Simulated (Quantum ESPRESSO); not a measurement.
# NbN(001): a series in the number of layers, part 2 of 7

Aim: how the results for NbN(001) change with the number of layers.

Quantum ESPRESSO 7.5; plane-wave DFT, PBE, GBRV ultrasoft pseudopotentials.

So far. Step 2 (Relaxing cell and ions of the reference):  The last row is no step: it is a fresh SCF in the final cell with a new plane-wave basis, +0 meV from the row before.

## (3) SCF with pw.x of the reference

A bulk run at that cell gives the reference energy and levels.

Contents of ref.bulk.in:

```
&control
  prefix = 'ref.bulk'
  outdir = './out'
  pseudo_dir = './pseudo'
  calculation = 'scf'
  tprnfor = .true.
/
&system
  ibrav = 0
  nat = 4
  ntyp = 2
  ecutwfc = 40
  ecutrho = 200
  occupations = 'smearing'
  smearing = 'mv'
  degauss = 0.02
/
&electrons
  conv_thr = 1e-09
  mixing_beta = 0.4
  electron_maxstep = 120
/
ATOMIC_SPECIES
  Nb  92.9064  nb_pbe_v1.uspp.F.UPF
  N   14.0070  n_pbe_v1.2.uspp.F.UPF
CELL_PARAMETERS angstrom
  3.12287028100000 0.00000000000000 0.00000000000000
  0.00000000000000 3.12287028100000 0.00000000000000
  0.00000000000000 0.00000000000000 4.42351335200000
ATOMIC_POSITIONS crystal
  Nb  0.000000000000 0.000000000000 0.000000000000
  N   0.500000000000 0.500000000000 0.000000000000
  Nb  0.500000000000 0.500000000000 0.500000000000
  N   0.000000000000 0.000000000000 0.500000000000
K_POINTS automatic
  13 13 9 0 0 0
```

Started as:

```
OMP_NUM_THREADS=1 mpirun -n 4 pw.x -nk 4 -in ref.bulk.in > ref.bulk.out
```

The program printed:

```text
[banner, memory and clock lines left out]
Program PWSCF v.7.5 starts
[citation notice left out]

[...]
Message from routine setup:
[...]
bravais-lattice index     =            0
     lattice parameter (alat)  =       5.9014  a.u.
     unit-cell volume          =     291.1199 (a.u.)^3
     number of atoms/cell      =            4
     number of atomic types    =            2
     number of electrons       =        36.00
     number of Kohn-Sham states=           22
     kinetic-energy cutoff     =      40.0000  Ry
     charge density cutoff     =     200.0000  Ry
     scf convergence threshold =      1.0E-09
     mixing beta               =       0.4000
     number of iterations used =            8  plain     mixing
     Exchange-correlation= SLA  PW   PBE  PBE
                           (   1   4   3   4   0   0   0)

[...]
PseudoPot. # 1 for Nb read from file:
     ./pseudo/nb_pbe_v1.uspp.F.UPF
     Pseudo is Ultrasoft + core correction, Zval = 13.0
     Generated by new atomic code, or converted to UPF format
     Using radial grid of  887 points,  6 beta functions with:
                l(1) =   0
                l(2) =   0
                l(3) =   1
                l(4) =   1
                l(5) =   2
                l(6) =   2
     Q(r) pseudized with  6 coefficients,  rinner =    1.000   1.000   1.000
                                                       1.000   1.000

     PseudoPot. # 2 for N  read from file:
     ./pseudo/n_pbe_v1.2.uspp.F.UPF
     Pseudo is Ultrasoft + core correction, Zval =  5.0
     Generated by new atomic code, or converted to UPF format
     Using radial grid of  729 points,  4 beta functions with:
                l(1) =   0
                l(2) =   0
                l(3) =   1
                l(4) =   1
     Q(r) pseudized with  8 coefficients,  rinner =    0.900   0.900   0.900

     atomic species   valence    mass     pseudopotential
     Nb               13.00    92.90640     Nb( 1.00)
     N                 5.00    14.00700     N ( 1.00)

     16 Sym. Ops., with inversion, found

[...]
number of k points=   140  Marzari-Vanderbilt smearing, width (Ry)=  0.0200

     Number of k-points >= 100: set verbosity='high' to print them.

     Dense  grid:    13845 G-vectors     FFT dimensions: (  27,  27,  40)

     Smooth grid:     9965 G-vectors     FFT dimensions: (  24,  24,  36)

     Check: negative core charge=   -0.000002

     Initial potential from superposition of free atoms

     starting charge      35.9945, renormalised to      36.0000
     Starting wfcs are   34 randomized atomic wfcs

     per-process dynamical memory:    31.0 Mb

     Self-consistent Calculation

     iteration #  1     ecut=    40.00 Ry     beta= 0.40
     Davidson diagonalization with overlap
     ethr =  1.00E-02,  avg # of iterations =  2.0

     total energy              =    -275.86636939 Ry
     estimated scf accuracy    <       1.89899549 Ry

     iteration #  2     ecut=    40.00 Ry     beta= 0.40
[...]
total energy              =    -276.39236932 Ry
     estimated scf accuracy    <       0.30118599 Ry

     iteration #  3     ecut=    40.00 Ry     beta= 0.40
[...]
total energy              =    -276.43068262 Ry
     estimated scf accuracy    <       0.01519698 Ry

     iteration #  4     ecut=    40.00 Ry     beta= 0.40
[...]
total energy              =    -276.43267156 Ry
     estimated scf accuracy    <       0.01788920 Ry

     iteration #  5     ecut=    40.00 Ry     beta= 0.40
[...]
total energy              =    -276.43564440 Ry
     estimated scf accuracy    <       0.00014097 Ry

     iteration #  6     ecut=    40.00 Ry     beta= 0.40
[...]
total energy              =    -276.43577953 Ry
     estimated scf accuracy    <       0.00015836 Ry

[...]
iteration # 10     ecut=    40.00 Ry     beta= 0.40
[...]
total energy              =    -276.43577656 Ry
     estimated scf accuracy    <       0.00000042 Ry

     iteration # 11     ecut=    40.00 Ry     beta= 0.40
[...]
total energy              =    -276.43577652 Ry
     estimated scf accuracy    <       0.00000022 Ry

     iteration # 12     ecut=    40.00 Ry     beta= 0.40
[...]
total energy              =    -276.43577655 Ry
     estimated scf accuracy    <          4.9E-09 Ry

     iteration # 13     ecut=    40.00 Ry     beta= 0.40
[...]
End of self-consistent calculation

     Number of k-points >= 100: set verbosity='high' to print the bands.

     the Fermi energy is    20.3470 ev

!    total energy              =    -276.43577656 Ry
     estimated scf accuracy    <          5.6E-10 Ry
     smearing contrib. (-TS)   =       0.00014222 Ry
     internal energy E=F+TS    =    -276.43591877 Ry

     The total energy is F=E-TS. E is the sum of the following terms:
     one-electron contribution =     -12.41729515 Ry
     hartree contribution      =      30.79614493 Ry
     xc contribution           =     -47.84607330 Ry
     ewald contribution        =    -246.96869524 Ry

     convergence has been achieved in  13 iterations

     Forces acting on atoms (cartesian axes, Ry/au):

     atom    1 type  1   force =     0.00000000    0.00000000    0.00000000
     atom    2 type  2   force =     0.00000000    0.00000000    0.00000000
     atom    3 type  1   force =     0.00000000    0.00000000    0.00000000
     atom    4 type  2   force =     0.00000000    0.00000000    0.00000000

     Total force =     0.000000     Total SCF correction =     0.000000

[...]
```

It took 20 s on 4 MPI ranks of Arm Neoverse V1, shared host; peak memory 0.29 GiB; 79 s of CPU time.

This step gave:

```
free energy : -3761.1003 eV
```

(Part 2 of 7 ends here.)

[Logs are printed without paths, hosts, clocks, repeated set-up lines and the standing remarks that a program may print on its own settings, such as how far it seeks lower states.]

[Hosts, paths, dates, database ids (printed as entryN), source tags and the programs' standing remarks are cut or masked in the printed files.]

[Maps of the electrostatic potential energy from the unnamed code leave out the sawtooth potential of an applied field or a dipole correction, so their vacuum need not be flat; planar profiles and work functions include it.]
